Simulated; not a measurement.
# Simulated STM of Ni(100)-(2x1)-Cl, hollow site, part 2 of 3

Aim: Tersoff-Hamann images and vacuum spectra of Ni(100)-(2x1)-Cl, hollow site.

Plane-wave DFT, LDA, built-in PAW (the session's first sound run).

So far, work function, upper face (eV): step 2 (relaxation) 4.68.

## 3. Band densities for the images

This step: plane-wave DFT, LDA, built-in PAW; Tersoff-Hamann images.

In the Tersoff-Hamann model the current follows the density of the states between the Fermi level and the bias, at the tip's place. That density is a faint tail, so the mesh is dense, empty bands are added and converged tightly, and narrow windows give the spectrum.

Input file input.yaml:

```yaml
crystal:
  lattice:
    - [4.9780317396, 0.0, 0.0]
    - [0.0, 2.4890158698, 0.0]
    - [0.0, 0.0, 23.7680537625]
  atoms:
    - { symbol: Ni, position: [0.25, 0.5, 0.3576228868], spin: 0.7 }
    - { symbol: Ni, position: [0.75, 0.5, 0.3576228868], spin: 0.7 }
    - { symbol: Ni, position: [0.0, 0.0, 0.431671861], spin: 0.7 }
    - { symbol: Ni, position: [0.5, 0.0, 0.431671861], spin: 0.7 }
    - { symbol: Ni, position: [0.25, 0.5, 0.4996660083], spin: 0.7 }
    - { symbol: Ni, position: [0.75, 0.5, 0.5024679209], spin: 0.7 }
    - { symbol: Ni, position: [-0.0042098181, 0.0, 0.5710327934], spin: 0.7 }
    - { symbol: Ni, position: [0.5042098181, 0.0, 0.5710327934], spin: 0.7 }
    - { symbol: Cl, position: [0.25, 0.5, 0.6331345956] }
magnetization:
  spin_polarized: true
kpoints:
  mp_grid: { grid: [12, 24, 1] }
hamiltonian:
  xc: lda
scf:
  occupations: { method: fermi_dirac, width: 0.05 }
  convergence: { dr2_threshold: 1.0e-09 }
  n_extra_bands: 20
efield:
  axis: 3
  dipole_correction: true
  ramp_position: 0.97
  ramp_width: 0.06
output:
  band_densities:
    - { e_range: [-0.3, 0] }
    - { e_range: [-1.0, 0] }
    - { e_range: [-2.0, 0] }
    - { e_range: [0, 0.3] }
    - { e_range: [0, 1.0] }
    - { e_range: [0, 2.0] }
    - { e_range: [-2.0, -1.8] }
    - { e_range: [-1.8, -1.6] }
    - { e_range: [-1.6, -1.4] }
    - { e_range: [-1.4, -1.2] }
    - { e_range: [-1.2, -1.0] }
    - { e_range: [-1.0, -0.8] }
    - { e_range: [-0.8, -0.6] }
    - { e_range: [-0.6, -0.4] }
    - { e_range: [-0.4, -0.2] }
    - { e_range: [-0.2, 0.0] }
    - { e_range: [0.0, 0.2] }
    - { e_range: [0.2, 0.4] }
    - { e_range: [0.4, 0.6] }
    - { e_range: [0.6, 0.8] }
    - { e_range: [0.8, 1.0] }
    - { e_range: [1.0, 1.2] }
    - { e_range: [1.2, 1.4] }
    - { e_range: [1.4, 1.6] }
    - { e_range: [1.6, 1.8] }
    - { e_range: [1.8, 2.0] }
  band_residual_tolerance: 0.0001
  dos: { projected: true, e_range: [-5, 4] }
  write_potential: true
  write_density: true
  volumetric_format: npy
```

On the command line:

```console
$ dft run input.yaml --threads 4 --pin off --max-ram 6144MiB --backend cpu --events-out ev --progress --plain --runs-dir out
```

Numbers of over 12 decimals in the logs are rounded to 6 here.

Log:

```text
[...]
Crystal: 9 atoms, lattice volume = 294.496 Å³
Basis set: ecut = 420 eV, 5759 PW (Γ)
Bands: 96, of which v1, the nominal top of the filled ones, is band 76 counted from 1 (75 counted from 0)
Symmetry: 4 space group operations
k-points: 91 of 288
[...]
Starting moments: Σ|m| = 5.6 μB on 8 of 9 sites
[...]
SCF iter   1: F=—  HF=-47219.407808 eV  |F-HF|=—  |Δ(HF+E_count)|=         —  Δρ=3.18e-2 (↑1.73e-2 ↓3.18e-2)  dr2=2.15e1  dr2_m=6.04e-1  M=6.001 μB ∫|m|=6.258 μB  β_m=1.00  ethr=3.10e-3  p=0.000 e·Å  D=8.04e-7 V/Å  ΔV_dip=-0.00 eV  dr2_dipole=2.87e0  V_vac-E_F(+/−)=7.12/7.12 eV  ⟨swp⟩=10.9  Hψ=98058  notcnv=0  defer=785
[...]
SCF iter  18: F=-47227.778653 eV  HF=-47227.778653 eV  |F-HF|=8.73e-11  |Δ(HF+E_count)|=   2.12e-9  Δρ=9.25e-8 (↑3.88e-8 ↓9.25e-8)  dr2=3.52e-11  dr2_m=3.15e-12  M=4.882 μB ∫|m|=5.382 μB  ethr=1.00e-12  p=0.040 e·Å  D=2.43e-2 V/Å  ΔV_dip=-0.58 eV  dr2_dipole=1.71e-13  V_vac-E_F(+/−)=4.69/5.27 eV  ⟨swp⟩=4.6  Hψ=46231  notcnv=0
SCF 1 converged in 18 iterations: F = -47227.778653 eV  dr2 = 3.52e-11
[...]
SCF converged after 18 iterations
Magnetization: 4.8819 μB (77.9410 up, 73.0590 down)
Absolute magnetization: 5.3870 μB (∫|ρ↑−ρ↓|, with the PAW one-centre terms)
[...]
Per-site moments (μB) at R_I (Å): [(0.738688, 1.026719), (0.736113, 1.026719), (0.658652, 0.985637), (0.658652, 0.985637), (0.709446, 0.985637), (0.602808, 0.984973), (0.476560, 0.952231), (0.476560, 0.952231), (0.038239, 0.952231)]
Free energy (F): -47227.778653 eV
[...]
Internal energy: -47227.659868 eV  (E = F + TS)
E sigma→0 (E₀):  -47227.719261 eV
Entropy (-TS):   -0.118785 eV (-13.198 meV/atom)
Fermi energy:    2.546966 eV
Dipole field:    D = 0.024302 V/Å  (p = 0.039552 e·Å, saw-weighted, corrected)
Work function:   Φ+ = 4.6908 eV   Φ− = 5.2685 eV
[...]
--- Band table (eV; the first three rows and the last of 182) ---
  k-point 0 ↑: bands = [... 72 lower, 1.8464, 1.9401, 1.9714, 2.0303, 2.0445, 2.0667, 2.7558, 3.1062, ... 16 higher]
  k-point 1 ↑: bands = [... 72 lower, 1.8933, 1.9310, 1.9667, 1.9706, 2.0260, 2.1003, 2.8745, 3.0796, ... 16 higher]
  k-point 2 ↑: bands = [... 72 lower, 1.8376, 1.8869, 1.9848, 2.0290, 2.0531, 2.1371, 2.6908, 3.1626, ... 16 higher]
  k-point 90 ↓: bands = [... 72 lower, 2.6824, 2.6939, 2.8187, 2.9551, 4.7416, 4.7555, 4.9514, 5.0695, ... 16 higher]
--- Band densities, each state counted as filled ---
  window                                       electrons  max residual (eV)  cut levels
  e_range: [-0.3, 0]                 0.690972 + 3.649306             3.1e-6           0
  e_range: [-1, 0]                  9.715278 + 11.420139             3.1e-6           0
  e_range: [-2, 0]                 20.222222 + 21.496528             3.1e-6           0
  e_range: [0, 0.3]                  0.468750 + 4.163194             6.6e-6           0
  e_range: [0, 1]                    1.548611 + 6.038194             4.7e-5           0
  e_range: [0, 2]                    2.753472 + 7.395833             4.9e-5           0
  e_range: [-2, -1.8]                1.326389 + 2.079861             2.9e-6           0
  e_range: [-1.8, -1.6]              2.173611 + 2.392361             2.9e-6           0
  e_range: [-1.6, -1.4]              2.045139 + 1.923611             2.9e-6           0
  e_range: [-1.4, -1.2]              2.541667 + 1.430556             2.9e-6           0
  e_range: [-1.2, -1]                2.420139 + 2.250000             2.9e-6           0
  e_range: [-1, -0.8]                2.725694 + 2.194444             2.9e-6           0
  e_range: [-0.8, -0.6]              2.934028 + 2.149306             2.9e-6           0
  e_range: [-0.6, -0.4]              2.927083 + 2.281250             3.0e-6           0
  e_range: [-0.4, -0.2]              0.736111 + 2.447917             3.0e-6           0
  e_range: [-0.2, 0]                 0.392361 + 2.347222             3.1e-6           0
  e_range: [0, 0.2]                  0.319444 + 2.836806             6.6e-6           0
  e_range: [0.2, 0.4]                0.361111 + 1.850694             6.6e-6           0
  e_range: [0.4, 0.6]                0.312500 + 0.569444             4.1e-5           0
  e_range: [0.6, 0.8]                0.274306 + 0.322917             4.7e-5           0
  e_range: [0.8, 1]                  0.281250 + 0.458333             3.7e-5           0
  e_range: [1, 1.2]                  0.190972 + 0.225694             4.5e-5           0
  e_range: [1.2, 1.4]                0.284722 + 0.298611             3.7e-5           0
  e_range: [1.4, 1.6]                0.263889 + 0.302083             4.6e-5           0
  e_range: [1.6, 1.8]                0.218750 + 0.250000             4.9e-5           0
  e_range: [1.8, 2]                  0.246528 + 0.281250             3.9e-5           0
```

The job ended after 5.6 min (4 threads of Arm Neoverse V2, shared host; peak memory 4.7 GiB; 22 min of CPU time).

Numbers from this step:

| Property | Result |
| --- | --- |
| energy at zero smearing | -47227.7193 eV |
| total moment | 4.882 μB |
| work function, upper face | 4.691 eV |
| work function, lower face | 5.268 eV |
| dipole along the normal | 0.03955 e·Å |
| decay constant at -0.3 V | 1.280 Å⁻¹ |
| decay constant at -1 V | 1.326 Å⁻¹ |
| decay constant at -2 V | 1.356 Å⁻¹ |
| decay constant at +0.3 V | 1.232 Å⁻¹ |
| decay constant at +1 V | 1.183 Å⁻¹ |
| decay constant at +2 V | 1.104 Å⁻¹ |
| step between the vacuum levels | -0.5776 eV |

Tip height over the top atom over a1 and a2. Constant current at the density 1.106e-05 e/Å^3, sample bias +0.3 V.

Ten even steps from '_' (2.35 Å) to '@' (3.25 Å):
```
**##%%@@@@@@@@%%##**==--..____..--==
**##%%@@@@@@@@%%##**++--..____..--++
**##%%@@@@@@@@%%##**++--..____..--++
**##%%@@@@@@@@%%##**++--..____..--++
**%%%%@@@@@@@@%%%%**++--..____..--++
##%%@@@@@@@@@@@@%%##++--::____::--++
##%%@@@@@@@@@@@@%%##++--::____::--++
##%%@@@@@@@@@@@@%%##++==::____::==++
##%%@@@@@@@@@@@@%%##++==::____::==++
##%%@@@@@@@@@@@@%%##++==::____::==++
##%%@@@@@@@@@@@@%%##++--::____::--++
##%%@@@@@@@@@@@@%%##++--::____::--++
**%%%%@@@@@@@@%%%%**++--..____..--++
**##%%@@@@@@@@%%##**++--..____..--++
**##%%@@@@@@@@%%##**++--..____..--++
**##%%@@@@@@@@%%##**++--..____..--++
**##%%@@@@@@@@%%##**==--..____..--==
**##%%@@@@@@@@%%##**==--..____..--==
```
Columns: a1 from 0 to 0.944; rows upwards: a2 from 0 to 0.944.

Tip height over the top atom over a1 and a2. Constant current at the density 2.772e-07 e/Å^3, sample bias +0.3 V, tip polarisation 0.4 along the up spin.

Ten even steps from '0' (4.21 Å) to '9' (4.67 Å):
```
678999987642100124
678999987642100124
678999987642100124
678999987642100124
678999987642100124
678999987642100124
678999987642100124
678999987642100124
678999987642100124
678999987642100124
678999987642100124
678999987642100124
678999987642100124
678999987642100124
678999987642100124
678999987642100124
678999987642100124
678999987642100124
```
Columns: a1 from 0 to 0.944; rows upwards: a2 from 0 to 0.944.

Tip height over the top atom over a1 and a2. Constant current at the density 3.179e-05 e/Å^3, sample bias +1 V, tip polarisation 0.4 along the up spin.

Values in Å, 12 rows by 16 columns, each cell a mean:
```
2.95 3.06 3.13 3.18 3.19 3.18 3.13 3.05 2.92 2.78 2.64 2.53 2.49 2.54 2.65 2.80
2.96 3.07 3.14 3.19 3.20 3.19 3.14 3.06 2.93 2.79 2.65 2.54 2.50 2.54 2.66 2.81
2.98 3.08 3.16 3.21 3.22 3.20 3.16 3.08 2.95 2.81 2.66 2.55 2.51 2.56 2.68 2.83
2.99 3.10 3.17 3.22 3.23 3.22 3.17 3.09 2.97 2.83 2.68 2.56 2.52 2.57 2.69 2.84
3.00 3.11 3.19 3.23 3.24 3.23 3.18 3.10 2.98 2.84 2.69 2.57 2.53 2.58 2.70 2.85
3.01 3.12 3.19 3.23 3.25 3.23 3.18 3.11 2.98 2.84 2.69 2.57 2.53 2.58 2.71 2.86
3.01 3.11 3.19 3.23 3.25 3.23 3.18 3.10 2.98 2.84 2.69 2.57 2.53 2.58 2.71 2.86
3.00 3.10 3.18 3.22 3.24 3.22 3.17 3.10 2.97 2.83 2.68 2.57 2.52 2.57 2.70 2.85
2.98 3.09 3.16 3.21 3.22 3.21 3.16 3.08 2.96 2.81 2.67 2.55 2.51 2.56 2.68 2.83
2.97 3.07 3.15 3.20 3.21 3.19 3.14 3.06 2.94 2.80 2.65 2.54 2.50 2.55 2.67 2.81
2.95 3.06 3.14 3.18 3.20 3.18 3.13 3.05 2.92 2.78 2.64 2.53 2.49 2.54 2.65 2.80
2.94 3.05 3.13 3.18 3.19 3.17 3.12 3.04 2.92 2.78 2.63 2.52 2.49 2.53 2.65 2.79
```
Columns: a1 from 0 to 0.944; rows upwards: a2 from 0 to 0.944.

Tip height over the top atom over a1 and a2. Constant current at the density 2.665e-06 e/Å^3, sample bias +2 V.

Values in Å, 12 rows by 16 columns, each cell a mean:
```
4.49 4.56 4.62 4.65 4.66 4.65 4.61 4.56 4.48 4.39 4.31 4.24 4.22 4.25 4.32 4.40
4.50 4.57 4.62 4.65 4.66 4.65 4.61 4.56 4.48 4.39 4.31 4.25 4.22 4.25 4.32 4.40
4.50 4.57 4.62 4.65 4.66 4.65 4.62 4.56 4.48 4.40 4.31 4.25 4.23 4.25 4.32 4.41
4.50 4.57 4.62 4.66 4.67 4.65 4.62 4.57 4.49 4.40 4.32 4.25 4.23 4.26 4.32 4.41
4.51 4.58 4.63 4.66 4.67 4.66 4.62 4.57 4.49 4.40 4.32 4.26 4.23 4.26 4.33 4.41
4.51 4.58 4.63 4.66 4.67 4.66 4.62 4.57 4.49 4.41 4.32 4.26 4.23 4.26 4.33 4.41
4.51 4.58 4.63 4.66 4.67 4.66 4.62 4.57 4.49 4.41 4.32 4.26 4.23 4.26 4.33 4.41
4.50 4.57 4.63 4.66 4.67 4.65 4.62 4.57 4.49 4.40 4.32 4.25 4.23 4.26 4.33 4.41
4.50 4.57 4.62 4.65 4.66 4.65 4.62 4.56 4.48 4.40 4.31 4.25 4.23 4.26 4.32 4.41
4.50 4.57 4.62 4.65 4.66 4.65 4.62 4.56 4.48 4.40 4.31 4.25 4.22 4.25 4.32 4.40
4.49 4.56 4.62 4.65 4.66 4.65 4.61 4.56 4.48 4.39 4.31 4.24 4.22 4.25 4.32 4.40
4.49 4.56 4.62 4.65 4.66 4.64 4.61 4.56 4.48 4.39 4.31 4.24 4.22 4.25 4.31 4.40
```
Columns: a1 from 0 to 0.944; rows upwards: a2 from 0 to 0.944.

Density over a1 and a2. Constant height 4.5 Å over the top atom, sample bias -1 V.

Values in units of 1e-7 e/Å³, 12 rows by 16 columns, each cell a mean:
```
5.2 6.3 7.3 7.9 8.1 7.9 7.2 6.2 5.0 4.0 3.2 2.7 2.6 2.8 3.3 4.1
5.2 6.3 7.3 7.9 8.1 7.9 7.2 6.2 5.0 4.0 3.2 2.7 2.6 2.8 3.3 4.1
5.2 6.3 7.3 7.9 8.1 7.9 7.2 6.2 5.0 4.0 3.2 2.7 2.6 2.8 3.3 4.1
5.2 6.3 7.3 7.9 8.1 7.9 7.2 6.2 5.0 4.0 3.2 2.7 2.6 2.8 3.3 4.1
5.2 6.3 7.3 7.9 8.1 7.9 7.2 6.2 5.0 4.0 3.2 2.7 2.6 2.8 3.3 4.1
5.2 6.3 7.3 7.9 8.1 7.9 7.2 6.2 5.0 4.0 3.2 2.7 2.6 2.8 3.3 4.1
5.2 6.3 7.3 7.9 8.1 7.9 7.2 6.2 5.0 4.0 3.2 2.7 2.6 2.8 3.3 4.1
5.2 6.3 7.3 7.9 8.1 7.9 7.2 6.2 5.0 4.0 3.2 2.7 2.6 2.8 3.3 4.1
5.2 6.3 7.3 7.9 8.1 7.9 7.2 6.2 5.0 4.0 3.2 2.7 2.6 2.8 3.3 4.1
5.2 6.3 7.3 7.9 8.1 7.9 7.2 6.2 5.0 4.0 3.2 2.7 2.6 2.8 3.3 4.1
5.2 6.3 7.3 7.9 8.1 7.9 7.2 6.2 5.0 4.0 3.2 2.7 2.6 2.8 3.3 4.1
5.2 6.3 7.3 7.9 8.1 7.9 7.2 6.2 5.0 4.0 3.2 2.7 2.6 2.8 3.3 4.1
```
Columns: a1 from 0 to 0.944; rows upwards: a2 from 0 to 0.944.

Local density of states 4 A over the top atom against energy, zero at the Fermi level; values in e/(Å³ eV):

| energy (eV) | mean over the cell | over Cl (atom 9) | over Ni (atom 7) |
| --- | --- | --- | --- |
| -1.90 | 3.8e-7 | 6.2e-7 | 3.4e-7 |
| -1.70 | 4.9e-7 | 7.1e-7 | 4.8e-7 |
| -1.50 | 6.0e-7 | 1.1e-6 | 5.2e-7 |
| -1.30 | 8.0e-7 | 1.5e-6 | 7.4e-7 |
| -1.10 | 8.3e-7 | 1.4e-6 | 7.9e-7 |
| -0.90 | 1.4e-6 | 2.5e-6 | 1.3e-6 |
| -0.70 | 1.8e-6 | 3.1e-6 | 1.8e-6 |
| -0.50 | 1.8e-6 | 2.9e-6 | 1.7e-6 |
| -0.30 | 2.0e-6 | 3.4e-6 | 1.9e-6 |
| -0.10 | 2.7e-6 | 4.4e-6 | 2.6e-6 |
| 0.10 | 2.9e-6 | 4.6e-6 | 2.7e-6 |
| 0.30 | 3.9e-6 | 6.3e-6 | 3.7e-6 |
| 0.50 | 3.2e-6 | 5.1e-6 | 3.1e-6 |
| 0.70 | 2.6e-6 | 4.2e-6 | 2.4e-6 |
| 0.90 | 3.3e-6 | 5.0e-6 | 3.2e-6 |
| 1.10 | 2.3e-6 | 3.8e-6 | 2.2e-6 |
| 1.30 | 4.5e-6 | 6.9e-6 | 4.3e-6 |
| 1.50 | 5.2e-6 | 8.7e-6 | 4.9e-6 |
| 1.70 | 4.6e-6 | 7.2e-6 | 4.4e-6 |
| 1.90 | 7.4e-6 | 1.2e-5 | 6.9e-6 |

Table of spin polarisation of the vacuum states at 4 A by energy, zero at the Fermi level:

```
energy (eV)  mean over the cell  over Cl (atom 9)  over Ni (atom 7)
      -1.90              -0.519            -0.682            -0.473
      -1.70              -0.361            -0.379            -0.357
      -1.50               0.102            0.0980             0.131
      -1.30               0.495             0.649             0.457
      -1.10              0.0683           -2.8e-4             0.110
      -0.90             -0.0298            -0.122          -0.00288
      -0.70               0.269             0.244             0.275
      -0.50               0.211             0.231             0.191
      -0.30             -0.0308            0.0348           -0.0640
      -0.10              0.0971             0.113            0.0825
       0.10              0.0547            0.0569            0.0546
       0.30              -0.144            -0.129            -0.139
       0.50              -0.326            -0.325            -0.331
       0.70              -0.382            -0.366            -0.397
       0.90              -0.145            -0.164            -0.150
       1.10              0.0592             0.104            0.0567
       1.30               0.108             0.209             0.101
       1.50             -0.0175           -0.0461           -0.0178
       1.70              -0.205            -0.227            -0.209
       1.90             -0.0253          -0.00364           -0.0305
```

States from -2 to 0 eV. Planar mean of the window's density against height over the top atom:

```csv
height over the top atom (Å),planar mean of the window's density (e/Å³)
1.50,0.00261
1.75,0.00130
2.00,6.5e-4
2.25,3.2e-4
2.50,1.6e-4
2.75,8.0e-5
3.00,4.0e-5
3.25,2.0e-5
3.50,1.0e-5
3.75,5.1e-6
4.00,2.6e-6
4.25,1.3e-6
4.50,6.7e-7
4.75,3.4e-7
5.00,1.8e-7
5.25,9.2e-8
5.50,4.8e-8
5.75,2.5e-8
6.00,1.3e-8
6.25,6.8e-9
6.50,3.6e-9
6.75,1.9e-9
7.00,1.0e-9
```

Projected DOS per atom over height of the atomic layer and energy from the Fermi level. Layers: Ni2 Ni2 Ni2 Ni2 Cl from below.

Ten even steps from '_' (0.05 states/eV) to '@' (3.85 states/eV), each cell a mean:
```
__________
__________
__________
__________
__________
__________
__________
__________
........__
++====--..
##====++..
@@####%%__
@@++==##__
##++++##__
**==++++__
++****++__
--======__
::====--__
::==++--__
..====..__
__::::____
__....____
```
Columns: height of the atomic layer (Å) from 8.5 to 15.0 (not evenly spaced); rows upwards: energy from the Fermi level (eV) from -4.97 to 3.92.

Site moment by atom:

```
atom  site moment (μB)
 Ni1             0.739
 Ni2             0.736
 Ni3             0.659
 Ni4             0.659
 Ni5             0.709
 Ni6             0.603
 Ni7             0.477
 Ni8             0.477
 Cl9             0.038
```

Spin density in the ca plane at fractional y = 0.500, with atoms of Ni and Cl within 0.2 Å of it.

Ten even steps from '0' (0.0 e/Å³) to '9' (2.1 e/Å³), each cell a mean:
```
00000000000000000000000000000000000000000000
00000010000000001000000000000000000000000000
00000283000000046100000000000000000000000000
00000273000000045100000000000000000000000000
00000010000000001000000000000000000000000000
00000000000000000000000000000000000000000000
00000000000000000000000000000000000000000000
00000000000000000000000000000000000000000000
00000132000000033000000000000000000000000000
00000294000000187000000000000000000000000000
00000132000000032000000000000000000000000000
00000000000000000000000000000000000000000000
00000000000000000000000000000000000000000000
```
Columns run along c (16.0 Å, from fractional 0.27 to 0.94 of the cell), rows up along a (5.0 Å). Atoms in or near the plane, at fractional coordinates: Ni at (0.36, 0.25), Ni at (0.36, 0.75), Ni at (0.50, 0.25), Ni at (0.50, 0.75), Cl at (0.63, 0.25).

Band density in the ca plane at fractional y = 0.500, with atoms of Ni and Cl within 0.2 Å of it.

Ten steps, logarithmic in the rise over the least value, from '0' (0.0 Å⁻³) to '9' (1.8 Å⁻³), each cell a mean:
```
00000111000000011000000000000000000000000000
00012354200000234200000000000000000000000000
00013697410001378410000000000000000000000000
00013697410001377410000000000000000000000000
00012354200000244200000000000000000000000000
00001111000000011000000000000000000000000000
00000100000000000000000000000000000000000000
00001232100000132100000011000000000000000000
00013576310001476310001111100000000000000000
00014798410002588410001211100000000000000000
00013576310001376310001111100000000000000000
00001222100000122100000011000000000000000000
00000000000000000000000000000000000000000000
```
Columns run along c (16.0 Å, from fractional 0.27 to 0.94 of the cell), rows up along a (5.0 Å). Atoms in or near the plane, at fractional coordinates: Ni at (0.36, 0.25), Ni at (0.36, 0.75), Ni at (0.50, 0.25), Ni at (0.50, 0.75), Cl at (0.63, 0.25).

Band density in the ca plane at fractional y = 0.500, with atoms of Ni and Cl within 0.2 Å of it.

Ten steps, logarithmic in the rise over the least value, from '0' (0.0 Å⁻³) to '9' (7.7 Å⁻³), each cell a mean:
```
00001111000000011000000000000000000000000000
00012354200000244200000000000000000000000000
00013798410001488520000000000000000000000000
00013798410001478510000000000000000000000000
00012454200000244200000000000000000000000000
00001111000000011000000000000000000000000000
00000110000000000000000000000000000000000000
00001232100000122100000011000000000000000000
00013576310001476310000111100000000000000000
00013798410002598510001111100000000000000000
00013576310001466310000111100000000000000000
00001222100000122100000011000000000000000000
00000100000000000000000000000000000000000000
```
Columns run along c (16.0 Å, from fractional 0.27 to 0.94 of the cell), rows up along a (5.0 Å). Atoms in or near the plane, at fractional coordinates: Ni at (0.36, 0.25), Ni at (0.36, 0.75), Ni at (0.50, 0.25), Ni at (0.50, 0.75), Cl at (0.63, 0.25).

By hand: a state at energy E under a flat barrier decays with κ = 0.512 √(barrier in eV) Å⁻¹. For the window at +0.3 V the mean barrier is 4.69 − (+0.15) = 4.54 eV, so κ = 1.09 Å⁻¹ for states at the zone centre; the fit gives 1.23 Å⁻¹. It is larger, as for states with momentum along the surface, which decay faster.

Over the biases and setpoints the corrugation runs from 0.42 to 0.92 Å.

[end of part 2 of 3]

[Logs are printed without paths, hosts, clocks, repeated set-up lines and the standing remarks that a program may print on its own settings, such as how far it seeks lower states.]

[Hosts, paths, dates, database ids (printed as entryN), source tags and the programs' standing remarks are cut or masked in the printed files.]
